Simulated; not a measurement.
Computed results, one entry a study.

```cif
data_cspbcl3
_symmetry_space_group_name_H-M 'Pm-3m'
_symmetry_Int_Tables_number 221
_cell_length_a 5.6180
_cell_length_b 5.6180
_cell_length_c 5.6180
_cell_angle_alpha 90.000
_cell_angle_beta 90.000
_cell_angle_gamma 90.000
_cell_volume 177.32
loop_
_atom_site_label
_atom_site_type_symbol
_atom_site_symmetry_multiplicity
_atom_site_Wyckoff_symbol
_atom_site_fract_x
_atom_site_fract_y
_atom_site_fract_z
_atom_site_occupancy
Cs1 Cs 1 a 0.00000 0.00000 0.00000 1
Pb1 Pb 1 b 0.50000 0.50000 0.50000 1
Cl1 Cl 3 c 0.50000 0.50000 0.00000 1
_calc_subject 'CsPbCl3 (model cell, started as cubic perovskite with Pb in the octahedra): relaxing the cell for a phonon run'
_calc_method 'DFT PBEsol, scalar-relativistic, plane waves, PAW; PAW set soft_1'
_calc_program 'unnamed code'
_calc_settings_of_one_run 'cutoff 420 eV, 8×8×8 k-mesh, fixed occupations, PAW set soft 1'
_calc_cost '5 runs, 24 s in all on 4 threads of Arm Neoverse V1, shared host (the runs of this entry)'
_calc_notes 'Spin-orbit coupling is left out, which can matter for the heavy elements here. The PAW files were made for PBE and serve the other functionals too. The starting cell was built on a prototype and not taken from a measurement, so the phase need not exist.'
_calc_space_group_after_relaxation_within_0p01_a 'Pm-3m'
_calc_lattice_constant_a '5.618 Å'
_calc_lattice_constant_b '5.618 Å'
_calc_lattice_constant_c '5.618 Å'
_calc_volume_per_atom '35.5 Å³'
_calc_gap_on_the_k_mesh '1.84 eV'
```

[Logs are printed without paths, hosts, clocks, repeated set-up lines and the standing remarks that a program may print on its own settings, such as how far it seeks lower states.]

[Hosts, paths, dates, database ids (printed as entryN), source tags and the programs' standing remarks are cut or masked in the printed files.]
